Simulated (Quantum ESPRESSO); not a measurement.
# 1T-SnI2, 1 layer, stepped through biaxial strain, part 5 of 7

Wanted: a table for 1T-SnI2, 1 layer against biaxial strain, and what can be fitted to it.

Quantum ESPRESSO 7.5; plane-wave DFT, PBE, GBRV ultrasoft pseudopotentials.

So far. Step 3 (Relaxation with pw.x, -4 %): The relaxation lowers the energy by 12 meV an atom. Step 6 (Bands along a path, -4 %): Along this path the valence top lies between K and Γ and the conduction bottom at Γ.

## Step 7: Relaxing the ions, -3 %

m1.relax.in reads:

```
&control
  prefix = 'm1.relax'
  outdir = './out'
  pseudo_dir = './pseudo'
  nstep = 40
  forc_conv_thr = 0.0003
  calculation = 'relax'
  tstress = .true.
/
&system
  ibrav = 0
  nat = 3
  ntyp = 2
  ecutwfc = 50
  ecutrho = 250
  occupations = 'smearing'
  smearing = 'fd'
  degauss = 0.002
/
&electrons
  conv_thr = 1e-09
  mixing_beta = 0.4
  electron_maxstep = 120
  mixing_mode = 'plain'
/
&ions
/
ATOMIC_SPECIES
  I   126.9045  i_pbe_v1.uspp.F.UPF
  Sn  118.7100  sn_pbe_v1.4.uspp.F.UPF
CELL_PARAMETERS angstrom
  4.37193187511000 0.00000000000000 0.00000000000000
  -2.18596593804000 3.78620406714000 0.00000000000000
  0.00000000000000 0.00000000000000 16.78885438200000
ATOMIC_POSITIONS crystal
  I   0.666666666700 0.333333333300 0.387904190000
  Sn  0.000000000000 0.000000000000 0.500000000000
  I   0.333333333300 0.666666666700 0.612095810000
K_POINTS automatic
  6 6 1 0 0 0
```

Run with:

```
$ OMP_NUM_THREADS=1 mpirun -n 4 pw.x -nk 2 -in m1.relax.in > m1.relax.out
```

Log:

```text
[banner, memory and clock lines left out]
Program PWSCF v.7.5 starts
[...]
Message from routine setup:
[...]
number of electrons       =        28.00
     number of Kohn-Sham states=           18
     kinetic-energy cutoff     =      50.0000  Ry
     charge density cutoff     =     250.0000  Ry
[...]
number of k points=     7  Fermi-Dirac smearing, width (Ry)=  0.0020
[...]
Dense  grid:   124995 G-vectors     FFT dimensions: (  45,  45, 160)
[...]
negative rho (up, down):  1.725E-04 0.000E+00
     Starting wfcs are   17 randomized atomic wfcs +    1 random wfcs
[...]
negative rho (up, down):  1.737E-04 0.000E+00
[...]
estimated scf accuracy    <       0.29864066 Ry
[...]
negative rho (up, down):  1.821E-04 0.000E+00
[...]
estimated scf accuracy    <       0.02558609 Ry
[...]
negative rho (up, down):  1.873E-04 0.000E+00
[...]
estimated scf accuracy    <       0.00269599 Ry
[...]
negative rho (up, down):  1.911E-04 0.000E+00
[...]
estimated scf accuracy    <       0.00045205 Ry
[...]
negative rho (up, down):  1.939E-04 0.000E+00
[...]
estimated scf accuracy    <       0.00010517 Ry
[...]
negative rho (up, down):  1.953E-04 0.000E+00
[...]
estimated scf accuracy    <       0.00000389 Ry
[...]
negative rho (up, down):  1.965E-04 0.000E+00
[...]
estimated scf accuracy    <       0.00000014 Ry
[...]
negative rho (up, down):  1.972E-04 0.000E+00
[...]
estimated scf accuracy    <       0.00000004 Ry
[...]
negative rho (up, down):  1.977E-04 0.000E+00
[...]
estimated scf accuracy    <          3.0E-09 Ry
[...]
negative rho (up, down):  1.984E-04 0.000E+00
[...]
the Fermi energy is    -0.5301 ev
!    total energy              =    -290.65865837 Ry
     estimated scf accuracy    <          2.4E-10 Ry
     smearing contrib. (-TS)   =      -0.00000000 Ry
     internal energy E=F+TS    =    -290.65865837 Ry
[...]
one-electron contribution =    -509.79476593 Ry
     hartree contribution      =     262.99698162 Ry
     xc contribution           =    -139.75937287 Ry
     ewald contribution        =      95.89849881 Ry
     convergence has been achieved in  10 iterations
     negative rho (up, down):  1.984E-04 0.000E+00
[...]
Total force =     0.015427     Total SCF correction =     0.000001
[...]
negative rho (up, down):  1.984E-04 0.000E+00
[...]
negative rho (up, down):  1.989E-04 0.000E+00
[...]
negative rho (up, down):  1.985E-04 0.000E+00
[...]
estimated scf accuracy    <       0.00000479 Ry
[...]
negative rho (up, down):  1.984E-04 0.000E+00
[...]
estimated scf accuracy    <       0.00000124 Ry
[...]
negative rho (up, down):  1.983E-04 0.000E+00
[...]
estimated scf accuracy    <       0.00000010 Ry
[...]
negative rho (up, down):  1.983E-04 0.000E+00
[...]
estimated scf accuracy    <          8.7E-09 Ry
[...]
negative rho (up, down):  1.983E-04 0.000E+00
[...]
estimated scf accuracy    <          1.3E-09 Ry
[...]
negative rho (up, down):  1.983E-04 0.000E+00
[...]
the Fermi energy is    -0.5239 ev
!    total energy              =    -290.65888640 Ry
     estimated scf accuracy    <          7.6E-11 Ry
     smearing contrib. (-TS)   =      -0.00000000 Ry
     internal energy E=F+TS    =    -290.65888640 Ry
[...]
one-electron contribution =    -508.94515445 Ry
     hartree contribution      =     262.56939060 Ry
     xc contribution           =    -139.75593822 Ry
     ewald contribution        =      95.47281567 Ry
     convergence has been achieved in   6 iterations
     negative rho (up, down):  1.983E-04 0.000E+00
[...]
Total force =     0.014127     Total SCF correction =     0.000010
[...]
negative rho (up, down):  1.983E-04 0.000E+00
[...]
WARNING: bfgs curvature condition failed, Theta= 0.874
[...]
negative rho (up, down):  1.988E-04 0.000E+00
[...]
negative rho (up, down):  1.984E-04 0.000E+00
[...]
estimated scf accuracy    <       0.00000598 Ry
[...]
negative rho (up, down):  1.983E-04 0.000E+00
[...]
estimated scf accuracy    <       0.00000158 Ry
[...]
negative rho (up, down):  1.982E-04 0.000E+00
[...]
estimated scf accuracy    <       0.00000013 Ry
[...]
negative rho (up, down):  1.982E-04 0.000E+00
[...]
estimated scf accuracy    <       0.00000001 Ry
[...]
negative rho (up, down):  1.981E-04 0.000E+00
[...]
estimated scf accuracy    <          2.0E-09 Ry
[...]
negative rho (up, down):  1.981E-04 0.000E+00
[...]
estimated scf accuracy    <          1.1E-10 Ry
[...]
negative rho (up, down):  1.981E-04 0.000E+00
[...]
estimated scf accuracy    <          3.0E-11 Ry
[...]
negative rho (up, down):  1.981E-04 0.000E+00
[...]
estimated scf accuracy    <          4.4E-11 Ry
[...]
negative rho (up, down):  1.981E-04 0.000E+00
[...]
the Fermi energy is    -0.5170 ev
!    total energy              =    -290.65911418 Ry
     estimated scf accuracy    <          3.8E-13 Ry
     smearing contrib. (-TS)   =      -0.00000000 Ry
     internal energy E=F+TS    =    -290.65911418 Ry
[...]
one-electron contribution =    -508.01063863 Ry
     hartree contribution      =     262.09890980 Ry
     xc contribution           =    -139.75214666 Ry
     ewald contribution        =      95.00476132 Ry
     convergence has been achieved in   9 iterations
     negative rho (up, down):  1.981E-04 0.000E+00
[...]
Total force =     0.012713     Total SCF correction =     0.000002
[...]
negative rho (up, down):  1.981E-04 0.000E+00
[...]
negative rho (up, down):  1.993E-04 0.000E+00
[...]
negative rho (up, down):  1.985E-04 0.000E+00
[...]
estimated scf accuracy    <       0.00001392 Ry
[...]
negative rho (up, down):  1.982E-04 0.000E+00
[...]
estimated scf accuracy    <       0.00000389 Ry
[...]
negative rho (up, down):  1.980E-04 0.000E+00
[...]
estimated scf accuracy    <       0.00000029 Ry
[...]
negative rho (up, down):  1.980E-04 0.000E+00
[...]
estimated scf accuracy    <       0.00000003 Ry
[...]
negative rho (up, down):  1.979E-04 0.000E+00
[...]
estimated scf accuracy    <          4.1E-09 Ry
[...]
negative rho (up, down):  1.979E-04 0.000E+00
[...]
estimated scf accuracy    <          1.5E-10 Ry
[...]
negative rho (up, down):  1.979E-04 0.000E+00
[...]
estimated scf accuracy    <          1.2E-10 Ry
[...]
negative rho (up, down):  1.979E-04 0.000E+00
[...]
the Fermi energy is    -0.5070 ev
!    total energy              =    -290.65941065 Ry
     estimated scf accuracy    <          4.2E-12 Ry
     smearing contrib. (-TS)   =      -0.00000000 Ry
     internal energy E=F+TS    =    -290.65941065 Ry
[...]
one-electron contribution =    -506.60950779 Ry
     hartree contribution      =     261.39351246 Ry
     xc contribution           =    -139.74649294 Ry
     ewald contribution        =      94.30307762 Ry
     convergence has been achieved in   8 iterations
     negative rho (up, down):  1.979E-04 0.000E+00
[...]
Total force =     0.010583     Total SCF correction =     0.000002
[...]
negative rho (up, down):  1.979E-04 0.000E+00
[...]
negative rho (up, down):  2.003E-04 0.000E+00
[...]
negative rho (up, down):  1.987E-04 0.000E+00
[...]
estimated scf accuracy    <       0.00002892 Ry
[...]
negative rho (up, down):  1.981E-04 0.000E+00
[...]
estimated scf accuracy    <       0.00000613 Ry
[...]
negative rho (up, down):  1.978E-04 0.000E+00
[...]
estimated scf accuracy    <       0.00000064 Ry
[...]
negative rho (up, down):  1.977E-04 0.000E+00
[...]
estimated scf accuracy    <       0.00000004 Ry
[...]
negative rho (up, down):  1.976E-04 0.000E+00
[...]
estimated scf accuracy    <          5.2E-09 Ry
[...]
negative rho (up, down):  1.976E-04 0.000E+00
[...]
estimated scf accuracy    <          1.7E-10 Ry
[...]
negative rho (up, down):  1.975E-04 0.000E+00
[...]
the Fermi energy is    -0.4921 ev
!    total energy              =    -290.65975454 Ry
     estimated scf accuracy    <          1.9E-11 Ry
     smearing contrib. (-TS)   =      -0.00000000 Ry
     internal energy E=F+TS    =    -290.65975454 Ry
[...]
one-electron contribution =    -504.50915286 Ry
     hartree contribution      =     260.33599586 Ry
     xc contribution           =    -139.73807794 Ry
     ewald contribution        =      93.25148039 Ry
     convergence has been achieved in   7 iterations
     negative rho (up, down):  1.975E-04 0.000E+00
[...]
Total force =     0.007444     Total SCF correction =     0.000001
[...]
negative rho (up, down):  1.975E-04 0.000E+00
[...]
negative rho (up, down):  2.016E-04 0.000E+00
[...]
negative rho (up, down):  1.987E-04 0.000E+00
[...]
estimated scf accuracy    <       0.00007124 Ry
[...]
negative rho (up, down):  1.977E-04 0.000E+00
[...]
estimated scf accuracy    <       0.00001836 Ry
[...]
negative rho (up, down):  1.973E-04 0.000E+00
[...]
estimated scf accuracy    <       0.00000148 Ry
[...]
negative rho (up, down):  1.971E-04 0.000E+00
[...]
estimated scf accuracy    <       0.00000015 Ry
[...]
negative rho (up, down):  1.970E-04 0.000E+00
[...]
estimated scf accuracy    <       0.00000002 Ry
[...]
negative rho (up, down):  1.969E-04 0.000E+00
[...]
estimated scf accuracy    <          1.6E-09 Ry
[...]
negative rho (up, down):  1.969E-04 0.000E+00
[...]
estimated scf accuracy    <          6.0E-11 Ry
[...]
negative rho (up, down):  1.969E-04 0.000E+00
[...]
the Fermi energy is    -0.4707 ev
!    total energy              =    -290.66004910 Ry
     estimated scf accuracy    <          2.1E-11 Ry
     smearing contrib. (-TS)   =       0.00000000 Ry
     internal energy E=F+TS    =    -290.66004910 Ry
[...]
one-electron contribution =    -501.36186434 Ry
     hartree contribution      =     258.75112854 Ry
     xc contribution           =    -139.72559656 Ry
     ewald contribution        =      91.67628326 Ry
     convergence has been achieved in   8 iterations
     negative rho (up, down):  1.969E-04 0.000E+00
[...]
Total force =     0.002871     Total SCF correction =     0.000011
[...]
negative rho (up, down):  1.969E-04 0.000E+00
[...]
negative rho (up, down):  1.973E-04 0.000E+00
[...]
negative rho (up, down):  1.963E-04 0.000E+00
[...]
estimated scf accuracy    <       0.00003085 Ry
[...]
negative rho (up, down):  1.961E-04 0.000E+00
[...]
estimated scf accuracy    <       0.00000942 Ry
[...]
negative rho (up, down):  1.960E-04 0.000E+00
[...]
estimated scf accuracy    <       0.00000060 Ry
[...]
negative rho (up, down):  1.960E-04 0.000E+00
[...]
estimated scf accuracy    <       0.00000005 Ry
[...]
negative rho (up, down):  1.960E-04 0.000E+00
[...]
estimated scf accuracy    <          6.6E-09 Ry
[...]
negative rho (up, down):  1.960E-04 0.000E+00
[...]
estimated scf accuracy    <          5.3E-10 Ry
[...]
negative rho (up, down):  1.960E-04 0.000E+00
[...]
estimated scf accuracy    <          6.0E-11 Ry
[...]
negative rho (up, down):  1.960E-04 0.000E+00
[...]
estimated scf accuracy    <          1.1E-10 Ry
[...]
negative rho (up, down):  1.960E-04 0.000E+00
[...]
the Fermi energy is    -0.4578 ev
!    total energy              =    -290.66010206 Ry
     estimated scf accuracy    <          6.4E-12 Ry
     smearing contrib. (-TS)   =       0.00000000 Ry
     internal energy E=F+TS    =    -290.66010206 Ry
[...]
one-electron contribution =    -499.38764401 Ry
     hartree contribution      =     257.75678710 Ry
     xc contribution           =    -139.71784425 Ry
     ewald contribution        =      90.68859909 Ry
     convergence has been achieved in   9 iterations
     negative rho (up, down):  1.960E-04 0.000E+00
[...]
Total force =     0.000078     Total SCF correction =     0.000007
[...]
negative rho (up, down):  1.960E-04 0.000E+00
[...]
```

Run time: 98 s. Hardware: 4 MPI ranks of Arm Neoverse V1, shared host; peak memory 0.68 GiB.

The steps of the relaxation:

```
step  energy less that of the first step (eV)  largest force (eV/Å)
   1                                   0.0000                0.2805
   2                                  -0.0031                0.2568
   3                                  -0.0062                0.2311
   4                                  -0.0102                0.1924
   5                                  -0.0149                0.1353
   6                                  -0.0189                0.0522
   7                                  -0.0196                0.0014
```

The atoms that moved most (Å):

```
atom     dx     dy      dz  length
  I1  0.000  0.000  -0.071   0.071
  I3  0.000  0.000   0.071   0.071
```

Final coordinates:

```xyz
3
Lattice="4.3719 0.0000 0.0000 -2.1860 3.7862 0.0000 0.0000 0.0000 16.7889" Properties=species:S:1:pos:R:3
I     2.1860    1.2621    6.4416
Sn    0.0000    0.0000    8.3944
I     0.0000    2.5241   10.3472
```

The relaxation lowers the energy by 7 meV an atom.

This step gave:

* free energy: -3954.6322 eV
* Fermi energy: -0.4578 eV

## Step 8: SCF with pw.x, -3 %

m1.scf.in reads:

```
&control
  prefix = 'm1.scf'
  outdir = './out'
  pseudo_dir = './pseudo'
  calculation = 'scf'
  tprnfor = .true.
/
&system
  ibrav = 0
  nat = 3
  ntyp = 2
  ecutwfc = 40
  ecutrho = 200
  occupations = 'smearing'
  smearing = 'fd'
  degauss = 0.002
  nbnd = 18
/
&electrons
  conv_thr = 1e-09
  mixing_beta = 0.4
  electron_maxstep = 120
  mixing_mode = 'plain'
/
ATOMIC_SPECIES
  I   126.9045  i_pbe_v1.uspp.F.UPF
  Sn  118.7100  sn_pbe_v1.4.uspp.F.UPF
CELL_PARAMETERS angstrom
  4.37193187511000 0.00000000000000 0.00000000000000
  -2.18596593804000 3.78620406714000 0.00000000000000
  0.00000000000000 0.00000000000000 16.78885438200000
ATOMIC_POSITIONS crystal
  I   0.666666666700 0.333333333300 0.383685831800
  Sn  0.000000000000 0.000000000000 0.500000000000
  I   0.333333333300 0.666666666700 0.616314168200
K_POINTS automatic
  6 6 1 0 0 0
```

Run with:

```
$ OMP_NUM_THREADS=1 mpirun -n 4 pw.x -nk 2 -in m1.scf.in > m1.scf.out
```

Log:

```text
[banner, memory and clock lines left out]
Program PWSCF v.7.5 starts
[...]
Message from routine setup:
[...]
number of electrons       =        28.00
     number of Kohn-Sham states=           18
     kinetic-energy cutoff     =      40.0000  Ry
     charge density cutoff     =     200.0000  Ry
[...]
number of k points=     7  Fermi-Dirac smearing, width (Ry)=  0.0020
[...]
Dense  grid:    89609 G-vectors     FFT dimensions: (  40,  40, 144)
[...]
negative rho (up, down):  1.520E-04 0.000E+00
     Starting wfcs are   17 randomized atomic wfcs +    1 random wfcs
[...]
negative rho (up, down):  9.044E-05 0.000E+00
[...]
estimated scf accuracy    <       0.30606701 Ry
[...]
negative rho (up, down):  6.471E-05 0.000E+00
[...]
estimated scf accuracy    <       0.02606742 Ry
[...]
negative rho (up, down):  5.287E-05 0.000E+00
[...]
estimated scf accuracy    <       0.00275104 Ry
[...]
negative rho (up, down):  5.211E-05 0.000E+00
[...]
estimated scf accuracy    <       0.00041664 Ry
[...]
negative rho (up, down):  4.963E-05 0.000E+00
[...]
estimated scf accuracy    <       0.00001405 Ry
[...]
negative rho (up, down):  4.844E-05 0.000E+00
[...]
estimated scf accuracy    <       0.00001536 Ry
[...]
negative rho (up, down):  4.824E-05 0.000E+00
[...]
estimated scf accuracy    <       0.00000460 Ry
[...]
negative rho (up, down):  4.830E-05 0.000E+00
[...]
estimated scf accuracy    <       0.00000007 Ry
[...]
negative rho (up, down):  4.843E-05 0.000E+00
[...]
estimated scf accuracy    <       0.00000011 Ry
[...]
negative rho (up, down):  4.854E-05 0.000E+00
[...]
estimated scf accuracy    <          1.6E-09 Ry
[...]
negative rho (up, down):  4.861E-05 0.000E+00
[...]
estimated scf accuracy    <          1.9E-09 Ry
[...]
negative rho (up, down):  4.874E-05 0.000E+00
[...]
the Fermi energy is    -0.4569 ev
!    total energy              =    -290.65380965 Ry
     estimated scf accuracy    <          9.7E-12 Ry
     smearing contrib. (-TS)   =       0.00000000 Ry
     internal energy E=F+TS    =    -290.65380965 Ry
[...]
one-electron contribution =    -499.38254659 Ry
     hartree contribution      =     257.75906178 Ry
     xc contribution           =    -139.71892395 Ry
     ewald contribution        =      90.68859912 Ry
     convergence has been achieved in  12 iterations
     negative rho (up, down):  4.874E-05 0.000E+00
[...]
Total force =     0.000154     Total SCF correction =     0.000006
[...]
```

Elapsed: 14 s, on 4 MPI ranks; peak memory 0.46 GiB.

Numbers from this step:

* free energy: -3954.5465 eV
* Fermi energy: -0.4569 eV
* valence top, on the run's zero: -1.478 eV
* conduction bottom, on the run's zero: 0.7483 eV
* gap by band count: 2.226 eV

(Continued in part 6 of 7.)

[Logs are printed without paths, hosts, clocks, repeated set-up lines and the standing remarks that a program may print on its own settings, such as how far it seeks lower states.]

[Hosts, paths, dates, database ids (printed as entryN), source tags and the programs' standing remarks are cut or masked in the printed files.]

[Maps of the electrostatic potential energy from the unnamed code leave out the sawtooth potential of an applied field or a dipole correction, so their vacuum need not be flat; planar profiles and work functions include it.]
